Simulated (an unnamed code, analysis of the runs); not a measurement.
# From contact to tunnelling in a linear Bi chain, part 2 of 4

Wanted: the passage from contact to tunnelling in a linear Bi chain.

unnamed code; DFT PBEsol, plane waves, PAW; relaxation of a chain's period (the session's first sound run).

So far. Step 2 (Relaxing the period): The cell's length comes to 2.820 Å with no moment.

## Step 3: The wire at its relaxed period

This step: DFT PBEsol, plane waves, PAW; channels and complex bands of a perfect chain (unnamed code).

At the relaxed period the Bloch states of the perfect chain are found at each energy: those that move forward count the open channels, and those that decay describe how a disturbance dies away inside the wire itself. An energy step of 0.035 eV is under the 0.039 eV that the program asks for its thermal average at 300 K.

input.yaml reads:

```yaml
crystal:
  lattice:
    - [7.5, 0.0, 0.0]
    - [0.0, 7.5, 0.0]
    - [0.0, 0.0, 2.8196518413]
  atoms:
    - { symbol: Bi, position: [0.5, 0.5, 0.0] }
kpoints:
  mp_grid: { grid: [1, 1, 29] }
scf:
  occupations: { method: fermi_dirac, width: 0.05 }
hamiltonian:
  xc: pbesol
output:
  transmission:
    e_range: [-2, 2]
    de: 0.035
    kmesh: [1, 1]
    reduced_basis: true
    leads: [[0, 0]]
```

Command:

```
> dft run input.yaml --threads 4 --pin off --max-ram 8192MiB --backend cpu --events-out ev --progress --plain --runs-dir out
```

Numbers of over 12 decimals in the logs are rounded to 6 here.

The log of the run:

```text
[...]
Crystal: 1 atoms, lattice volume = 158.605 Å³
Basis set: ecut = 420 eV, 3129 PW (Γ)
Bands: 12, of which v1, the nominal top of the filled ones, is band 8 counted from 1 (7 counted from 0)
Symmetry: 16 space group operations
[...]
k-points: 15 of 29
[...]
SCF iter   1: F=—  HF=-12240.641238 eV  |F-HF|=—  |Δ(HF+E_count)|=         —  Δρ=2.03e-3  dr2=1.07e-2  ethr=1.77e-3  ⟨swp⟩=6.1  Hψ=1248  notcnv=0
[...]
SCF iter   6: F=-12240.639241 eV  HF=-12240.639241 eV  |F-HF|=6.66e-9  |Δ(HF+E_count)|=   2.62e-7  Δρ=2.40e-6  dr2=2.64e-8  ethr=6.67e-10  ⟨swp⟩=6.0  Hψ=754  notcnv=0
SCF 1 converged in 6 iterations: F = -12240.639241 eV  dr2 = 2.64e-8
[...]
transmission: 4 of 24 steps passed
transmission: 8 of 24 steps passed
[...]
transmission: 24 of 24 steps passed
SCF converged after 6 iterations
Free energy (F): -12240.639241 eV
[...]
Internal energy: -12240.625358 eV  (E = F + TS)
E sigma→0 (E₀):  -12240.632299 eV
Entropy (-TS):   -0.013883 eV (-13.883 meV/atom)
Fermi energy:    -1.463788 eV
[...]
--- Band table (eV; the first three rows and the last of 15) ---
  k-point 0: bands = [... 4 lower, -23.7781, -13.3313, -3.0763, -3.0763, 1.5848, 3.1125, 4.4236, 5.0046]
  k-point 1: bands = [... 4 lower, -23.7825, -13.3090, -3.0496, -3.0496, 1.6065, 3.1343, 4.4445, 5.0276]
  k-point 2: bands = [... 4 lower, -23.7953, -13.2418, -2.9701, -2.9701, 1.6716, 3.1995, 4.5071, 5.0965]
  k-point 14: bands = [... 4 lower, -23.5717, -9.4246, -5.3181, 0.4760, 0.4760, 5.0070, 5.0070, 5.9023]
--- Transmission ---
  basis      : 497 plane waves across, 4 finite elements along
  points     : 1, standing for a mesh of 1 x 1
  filling    : by the input's occupations and mesh, since the crystals that have channels conduct as metals do. If one of these is a semiconductor, that mesh has misplaced its level
  energies   : 115 from -2.000000 to 1.990000 eV about the Fermi level, 0.035000 eV apart; the leads are filled to 0.000000 eV, and channels, transmission and decay are at -0.005000 eV
  crystal 0  : Bi1, at the sites [0, 0], period 2.8197 Å: whole cells are its period
    offset         : up to 0.0000 Å between an atom of the period and one for which it stands
    filled         : 14.4 meV under the level at which it is neutral
    channels       : 3.000000e0 a spin
    conductance    : 4.1323e14 S/m² at 300 K; may be off by some 0.0 % by where its bands' edges are placed, 0.0 % from the distance to neutral
```

The job ended after 6.6 s (4 threads of Arm Neoverse V2, shared host; peak memory 0.41 GiB; 21 s of CPU time).

In the SCF lines HF is the Harris–Foulkes energy and dr2 the Hartree energy of the density residual, in eV; the loop may stop once dr2 is under the threshold and the program's other checks hold. Hψ counts applications of the Hamiltonian.

Numbers from this step:

```
energy at zero smearing                                  : -12240.6323 eV
channels at the energy nearest the Fermi level, one spin : 3
conductance of the lead as this run defines it           : 3.000 G₀
band gap                                                 : 0 eV
```

The open channels of the lead, one spin by energy, zero at the Fermi level:

```csv
energy (eV),"open channels of the lead, one spin"
-2.000,1
-1.790,1
-1.615,1
-1.405,3
-1.195,3
-0.985,3
-0.810,3
-0.600,3
-0.390,3
-0.215,3
-0.005,3
0.205,3
0.415,3
0.590,3
0.800,3
1.010,3
1.185,3
1.395,3
1.605,3
1.815,3
```

The slowest values at each energy, most degenerate partners merged, listed up to 1.5 1/Å. Table of Im kz of the slowest decaying states by energy, zero at the Fermi level:

```csv
energy (eV),decay 1 (Å⁻¹),decay 2 (Å⁻¹),decay 3 (Å⁻¹),decay 4 (Å⁻¹)
-2.000,0.291,1.17,1.34,1.41
-1.790,0.198,1.15,1.31,1.39
-1.615,0.0231,1.13,1.30,1.38
-1.405,1.10,1.27,1.36,1.43
-1.195,1.07,1.25,1.35,1.41
-0.985,1.05,1.23,1.33,1.39
-0.810,1.02,1.21,1.31,1.37
-0.600,0.996,1.18,1.30,1.35
-0.390,0.967,1.16,1.28,1.33
-0.215,0.942,1.14,1.26,1.31
-0.005,0.911,1.11,1.24,1.29
0.205,0.879,1.09,1.23,1.27
0.415,0.846,1.06,1.21,1.24
0.590,0.817,1.04,1.19,1.22
0.800,0.782,1.01,1.17,1.20
1.010,0.744,0.984,1.15,1.17
1.185,0.712,0.959,1.13,1.15
1.395,0.670,0.929,1.11,1.13
1.605,0.626,0.898,1.09,1.10
1.815,0.579,0.866,1.07,1.07
```

By hand: the program gives 4.1323 × 10^14 S/m² over the cell's cross-section of 56.25 Å² = 5.625 × 10^-19 m², so one cell conducts 2.324 × 10^-4 S. Divided by G0 = 2e²/h = 7.748 × 10^-5 S this is 3.00 G0, a resistance of 4.30 kΩ.

At the computed energy nearest the Fermi level there are 3 channels a spin, and the thermal average gives 3.00 G₀.

## Step 4: Transmission between the leads, stretch of the bond -0.2 Å

This step: DFT PBEsol, plane waves, PAW; transmission of a junction in a chain (unnamed code).

System of this step: linear Bi chain. The cell holds 12 atoms: 12 Bi. Cell: a = 7.500 Å, b = 7.500 Å, c = 33.636 Å, α = 90.0°, β = 90.0°, γ = 90.0°. Vacuum lies along a and b. The structure's axis is c.

The cell is now read as a scatterer between two semi-infinite leads, named by two sites one period apart. The scattering states in its self-consistent potential are matched to the leads' states at each energy. One point across is taken, as for a wire in vacuum.

input.yaml reads:

```yaml
crystal:
  lattice:
    - [7.5, 0.0, 0.0]
    - [0.0, 7.5, 0.0]
    - [0.0, 0.0, 33.6358220959]
  atoms:
    - { symbol: Bi, position: [0.5, 0.5, 0.0] }
    - { symbol: Bi, position: [0.5, 0.5, 0.083828837] }
    - { symbol: Bi, position: [0.5, 0.5, 0.167657674] }
    - { symbol: Bi, position: [0.5, 0.5, 0.25148651] }
    - { symbol: Bi, position: [0.5, 0.5, 0.335315347] }
    - { symbol: Bi, position: [0.5, 0.5, 0.419144184] }
    - { symbol: Bi, position: [0.5, 0.5, 0.497026979] }
    - { symbol: Bi, position: [0.5, 0.5, 0.580855816] }
    - { symbol: Bi, position: [0.5, 0.5, 0.664684653] }
    - { symbol: Bi, position: [0.5, 0.5, 0.74851349] }
    - { symbol: Bi, position: [0.5, 0.5, 0.832342326] }
    - { symbol: Bi, position: [0.5, 0.5, 0.916171163] }
kpoints:
  mp_grid: { grid: [1, 1, 4] }
scf:
  occupations: { method: fermi_dirac, width: 0.05 }
hamiltonian:
  xc: pbesol
output:
  transmission:
    e_range: [-2, 2]
    de: 0.035
    kmesh: [1, 1]
    reduced_basis: true
    leads: [[11, 0]]
  dos: { projected: true, e_range: [-4, 3] }
  write_potential: true
  write_density: true
  volumetric_format: npy
```

The log of the run:

```text
[...]
Crystal: 12 atoms, lattice volume = 1892.015 Å³
Basis set: ecut = 420 eV, 37049 PW (Γ)
Bands: 108, of which v1, the nominal top of the filled ones, is band 90 counted from 1 (89 counted from 0)
Symmetry: 16 space group operations
[...]
k-points: 3 of 4
[...]
SCF iter   1: F=—  HF=-146887.596168 eV  |F-HF|=—  |Δ(HF+E_count)|=         —  Δρ=1.79e-3  dr2=1.06e-1  ethr=1.77e-3  ⟨swp⟩=7.0  Hψ=1209  notcnv=0  defer=3
[...]
SCF iter   7: F=-146887.583176 eV  HF=-146887.583176 eV  |F-HF|=3.12e-8  |Δ(HF+E_count)|=   1.33e-7  Δρ=1.16e-6  dr2=5.55e-8  ethr=5.56e-11  ⟨swp⟩=13.3  Hψ=1049  notcnv=0
SCF 1 converged in 7 iterations: F = -146887.583176 eV  dr2 = 5.55e-8
[...]
transmission: 42 of 252 steps passed
transmission: 84 of 252 steps passed
[...]
transmission: 252 of 252 steps passed
WARN: The output density's exchange-correlation potential varies sharply where the density is thin. Do not read a vacuum level from v_tot or v_xc, or from such a field of the output density. On a cell that repeats whose density bears no net charge and no dipole along the vacuum's axis use v_es (v_loc + v_h of the components); under efield.dipole_correction with no amplitude use v_es + v_field, which holds any externa [...]
SCF converged after 7 iterations
Free energy (F): -146887.583176 eV
[...]
Internal energy: -146887.482435 eV  (E = F + TS)
E sigma→0 (E₀):  -146887.532805 eV
Entropy (-TS):   -0.100741 eV (-8.395 meV/atom)
Fermi energy:    -1.417808 eV
[...]
--- Band table (eV) ---
  k-point 0: bands = [... 86 lower, -2.0193, -1.7656, -1.7656, -1.7082, -1.7082, -0.8549, -0.8549, -0.7941, ... 14 higher]
  k-point 1: bands = [... 86 lower, -1.9389, -1.9389, -1.5220, -1.5220, -1.4267, -1.0643, -1.0643, -0.5829, ... 14 higher]
  k-point 2: bands = [... 86 lower, -2.0938, -2.0938, -1.3213, -1.3213, -1.2734, -1.2734, -0.8155, -0.7060, ... 14 higher]
--- Transmission ---
  basis      : 497 plane waves across, 42 finite elements along
  points     : 1, standing for a mesh of 1 x 1
[...]
crystal 0  : Bi1, at the sites [11, 0], period 2.8197 Å, over 33.84 Å; its Hamiltonian steps by up to 12.0 meV
[...]
filled         : 6.1 meV under the level at which it is neutral
    channels       : 3.000000e0 a spin
[...]
junction   : crystal 0 to crystal 0, -0.70 to 30.12 Å
    transmission   : 2.929372e0 a spin
    error estimate : 5.577300e-4 a spin from the reduction of the transverse basis, at the most 2.799567e-3 at -1.475000 eV
    conductance    : 4.0347e14 S/m² at 300 K (4.0347e14 on every other energy)
    error estimate : 0.0 % from the energy spacing and 0.0 % from band edges of the leads and from resonances (wavevectors taken as independent; lower de), 0.0 % from the reduction of the transverse basis, 0.0 % from the steps of its leads' Hamiltonians or their offsets (lay more layers), 0.0 % from the distance to neutral
    resistance     : 5.8592e-5 Ω µm² beyond half of each lead's own
```

It took 33 s on 4 threads; peak memory 3.1 GiB; 2 min of CPU time.

Numbers from this step:

| Property | Result |
| --- | --- |
| energy at zero smearing | -146887.5328 eV |
| transmission at the energy nearest the Fermi level, one spin | 2.929 |
| step of the lead's Hamiltonian | 12 meV |
| conductance of the junction | 2.929 G₀ |

Transmission, one spin against energy, zero at the Fermi level:

```csv
energy (eV),"transmission, one spin"
-2.000,0.980
-1.790,0.981
-1.615,1.14
-1.405,2.44
-1.195,2.69
-0.985,2.77
-0.810,2.79
-0.600,2.83
-0.390,2.88
-0.215,2.91
-0.005,2.93
0.100,2.93
0.205,2.93
0.415,2.92
0.590,2.91
0.800,2.90
1.010,2.90
1.185,2.89
1.395,2.87
1.605,2.83
1.815,2.67
```

Open channels of the lead, one spin against energy, zero at the Fermi level:

```csv
energy (eV),"open channels of the lead, one spin"
-2.000,1
-1.790,1
-1.615,3
-1.405,3
-1.195,3
-0.985,3
-0.810,3
-0.600,3
-0.390,3
-0.215,3
-0.005,3
0.205,3
0.415,3
0.590,3
0.800,3
1.010,3
1.185,3
1.395,3
1.605,3
1.815,3
```

Projected DOS an atom over height of the atomic layer and energy from the Fermi level. Layers: Bi Bi Bi Bi Bi Bi Bi Bi Bi Bi Bi Bi (hydrogen named only where alone); broadened by a Gaussian of 0.15 eV, since few k-points sample the long cell.

Ten even steps from '0' (0.11 states/eV) to '9' (2.66 states/eV), each cell a mean:
```
334322223433
223222222322
312322223213
322322223223
231231132132
232232232232
333242242333
323232232323
334342243433
342442244243
544643346445
778744447877
666559955666
111236632111
000000000000
000000000000
000000000000
000000000000
000000000000
000000000000
000000000000
011112211110
```
Columns: height of the atomic layer (Å) from 2.8e-9 to 30.8; rows upwards: energy from the Fermi level (eV) from -3.98 to 1.47.

By hand: the program gives 4.0347 × 10^14 S/m² over the cell's cross-section of 56.25 Å² = 5.625 × 10^-19 m², so one cell conducts 2.270 × 10^-4 S. Divided by G0 = 2e²/h = 7.748 × 10^-5 S this is 2.93 G0, a resistance of 4.41 kΩ.

The conductance is 2.93 G₀, with 3 channels a spin open in the lead. The lead's Hamiltonian steps by 12.0 meV, which the program lets pass, though it counts in the error estimate.

## Step 5: Transmission between the leads, stretch of the bond 0.3 Å

The bond is now opened by 0.3 Å, the other bonds kept.

The cell differs from the one that the last finished run ended in (c 33.636 → 34.136 Å).

input.yaml, the sections that differ from step 4:

```yaml
crystal:
  lattice:
    - [7.5, 0.0, 0.0]
    - [0.0, 7.5, 0.0]
    - [0.0, 0.0, 34.1358220959]
  atoms:
    - { symbol: Bi, position: [0.5, 0.5, 0.0] }
    - { symbol: Bi, position: [0.5, 0.5, 0.082600965] }
    - { symbol: Bi, position: [0.5, 0.5, 0.16520193] }
    - { symbol: Bi, position: [0.5, 0.5, 0.247802895] }
    - { symbol: Bi, position: [0.5, 0.5, 0.330403859] }
    - { symbol: Bi, position: [0.5, 0.5, 0.413004824] }
    - { symbol: Bi, position: [0.5, 0.5, 0.504394211] }
    - { symbol: Bi, position: [0.5, 0.5, 0.586995176] }
    - { symbol: Bi, position: [0.5, 0.5, 0.669596141] }
    - { symbol: Bi, position: [0.5, 0.5, 0.752197105] }
    - { symbol: Bi, position: [0.5, 0.5, 0.83479807] }
    - { symbol: Bi, position: [0.5, 0.5, 0.917399035] }
# kpoints, scf, hamiltonian, output: as in step 4
```

The log of the run:

```text
[...]
Crystal: 12 atoms, lattice volume = 1920.140 Å³
Basis set: ecut = 420 eV, 37563 PW (Γ)
Bands: 108, of which v1, the nominal top of the filled ones, is band 90 counted from 1 (89 counted from 0)
Symmetry: 16 space group operations
[...]
k-points: 3 of 4
[...]
SCF iter   1: F=—  HF=-146887.646840 eV  |F-HF|=—  |Δ(HF+E_count)|=         —  Δρ=1.51e-3  dr2=1.19e-1  ethr=1.77e-3  ⟨swp⟩=7.0  Hψ=1207  notcnv=0  defer=1
[...]
SCF iter   7: F=-146887.641779 eV  HF=-146887.641779 eV  |F-HF|=1.58e-8  |Δ(HF+E_count)|=   1.18e-7  Δρ=1.25e-6  dr2=4.31e-8  ethr=5.56e-11  ⟨swp⟩=10.3  Hψ=1417  notcnv=0
SCF 1 converged in 7 iterations: F = -146887.641779 eV  dr2 = 4.31e-8
[...]
transmission: 43 of 258 steps passed
transmission: 86 of 258 steps passed
[...]
transmission: 258 of 258 steps passed
[...]
SCF converged after 7 iterations
Free energy (F): -146887.641779 eV
[...]
Internal energy: -146887.542995 eV  (E = F + TS)
E sigma→0 (E₀):  -146887.592387 eV
Entropy (-TS):   -0.098784 eV (-8.232 meV/atom)
Fermi energy:    -1.491790 eV
[...]
--- Band table (eV) ---
  k-point 0: bands = [... 86 lower, -2.1179, -1.8014, -1.8014, -1.7119, -1.7119, -0.9349, -0.9349, -0.8394, ... 14 higher]
  k-point 1: bands = [... 86 lower, -1.9493, -1.9493, -1.5861, -1.5511, -1.5511, -1.1159, -1.1159, -0.6573, ... 14 higher]
  k-point 2: bands = [... 86 lower, -2.0811, -2.0811, -1.3775, -1.3775, -1.2974, -1.2974, -1.0329, -0.8671, ... 14 higher]
--- Transmission ---
  basis      : 497 plane waves across, 43 finite elements along
  points     : 1, standing for a mesh of 1 x 1
[...]
filled         : 23.9 meV under the level at which it is neutral
    channels       : 3.000000e0 a spin
[...]
junction   : crystal 0 to crystal 0, -0.70 to 30.62 Å
    transmission   : 2.789169e0 a spin
[...]
conductance    : 3.8413e14 S/m² at 300 K (3.8413e14 on every other energy)
[...]
resistance     : 1.8337e-4 Ω µm² beyond half of each lead's own
```

The job ended after 35 s (4 threads; peak memory 3.2 GiB).

This step gave:

```yaml
energy_at_zero_smearing: -146887.5924 eV
transmission_at_the_energy_nearest_the_fermi_level_one_spin: 2.789
step_of_the_lead_s_hamiltonian: 13.1 meV
conductance_of_the_junction: 2.789 G₀
```

The transmission, one spin by energy, zero at the Fermi level:

```csv
energy (eV),"transmission, one spin"
-2.000,0.939
-1.790,0.943
-1.615,0.946
-1.405,1.87
-1.195,2.26
-0.985,2.46
-0.810,2.52
-0.600,2.58
-0.390,2.67
-0.215,2.74
-0.005,2.79
0.135,2.80
0.205,2.80
0.415,2.78
0.590,2.76
0.800,2.74
1.010,2.74
1.185,2.73
1.395,2.69
1.605,2.60
1.815,2.36
```

Projected DOS an atom over height of the atomic layer and energy from the Fermi level. Layers: Bi Bi Bi Bi Bi Bi Bi Bi Bi Bi Bi Bi (hydrogen named only where alone); broadened by a Gaussian of 0.15 eV, since few k-points sample the long cell.

Ten even steps from '0' (0.10 states/eV) to '9' (2.64 states/eV), each cell a mean:
```
322343343223
332233332233
132133331231
233223322332
313223322313
222324423222
332424424233
332414414233
434335533434
435245542534
564476674465
877996699778
667642246766
111000000111
000000000000
000000000000
000000000000
000000000000
000000000000
000000000000
111100001111
110000000011
```
Columns: height of the atomic layer (Å) from 2.8e-9 to 31.3 (not evenly spaced); rows upwards: energy from the Fermi level (eV) from -3.98 to 1.47.

The conductance is 2.79 G₀, with 3 channels a spin open in the lead. The conductance is 0.95 times that of the last run that gave one. The lead's Hamiltonian steps by 13.1 meV, which the program lets pass, though it counts in the error estimate.

## Step 6: Landauer integrals

This step: Landauer integrals over the computed T(E), interpolated linearly between its energies (analysis of the runs above).

Conductance and thermopower are moments of T(E) over the thermal window; sliding the window along E stands for a gate that leaves T(E) rigid.

Numbers from this step:

```
conductance at 300 K, interpolated from T(E) : 2.789 G₀
thermopower at 300 K                         : -0.3343 μV/K
Lorenz number over L0                        : 0.9981
```

T(E) held rigid; rough near sharp steps of T(E). Table of conductance at 300 K by shift of the leads' level:

```csv
shift of the leads' level (eV),conductance at 300 K (G₀)
-1.65,0.974
-1.55,1.29
-1.40,1.87
-1.30,2.09
-1.20,2.25
-1.10,2.37
-0.95,2.47
-0.85,2.51
-0.75,2.54
-0.65,2.56
-0.50,2.62
-0.40,2.66
-0.30,2.70
-0.15,2.76
-0.05,2.78
0.05,2.79
0.15,2.80
0.30,2.79
0.40,2.78
0.50,2.77
0.65,2.75
0.75,2.74
0.85,2.74
0.95,2.74
1.10,2.73
1.20,2.72
1.30,2.71
1.40,2.69
1.55,2.63
1.65,2.56
```

T(E) held rigid; rough near sharp steps of T(E). Table of thermopower at 300 K by shift of the leads' level:

```csv
shift of the leads' level (eV),thermopower at 300 K (μV/K)
-1.65,-9.13
-1.55,-25.9
-1.45,-14.5
-1.40,-10.4
-1.30,-6.57
-1.20,-4.62
-1.10,-3.04
-1.05,-2.37
-0.95,-1.37
-0.85,-0.858
-0.75,-0.751
-0.65,-0.883
-0.60,-0.982
-0.50,-1.15
-0.40,-1.20
-0.30,-1.10
-0.20,-0.886
-0.15,-0.753
-0.05,-0.471
0.05,-0.205
0.15,0.0174
0.20,0.108
0.30,0.241
0.40,0.307
0.50,0.307
0.60,0.258
0.65,0.222
0.75,0.144
0.85,0.0837
0.95,0.0636
1.05,0.100
1.10,0.143
1.20,0.279
1.30,0.488
1.40,0.783
1.45,0.971
1.55,1.48
1.65,2.37
```

The two levels move by half the bias each and T(E) is held rigid. Current from the zero-bias T(E) against bias:

```csv
bias (V),current from the zero-bias T(E) (μA)
0.000,0
0.100,21.6
0.200,43.2
0.300,64.7
0.400,86.2
0.500,108
0.600,129
0.700,150
0.800,171
0.900,192
1.000,213
1.100,234
1.200,255
1.300,275
1.400,296
1.500,316
1.600,337
1.700,357
1.800,378
1.900,398
2.000,418
```

By hand, Mott's formula: S = −(π²k²T/3e) d ln T/dE, and π²k²T/3e = 7.33 μV/K × eV at 300 K. The computed T is 2.78 at -0.075 eV and 2.80 at +0.065 eV, so d ln T/dE ≈ 0.0472 per eV and S ≈ -0.346 μV/K, against -0.334 from the integrals.

The thermopower is -0.334 μV/K. The Lorenz ratio is 1.00, where the Wiedemann-Franz law gives 1. Moving the level by up to 0.1 eV either way gives -0.61 to -0.088 μV/K.

[end of part 2 of 4]

[Logs are printed without paths, hosts, clocks, repeated set-up lines and the standing remarks that a program may print on its own settings, such as how far it seeks lower states.]

[Hosts, paths, dates, database ids (printed as entryN), source tags and the programs' standing remarks are cut or masked in the printed files.]
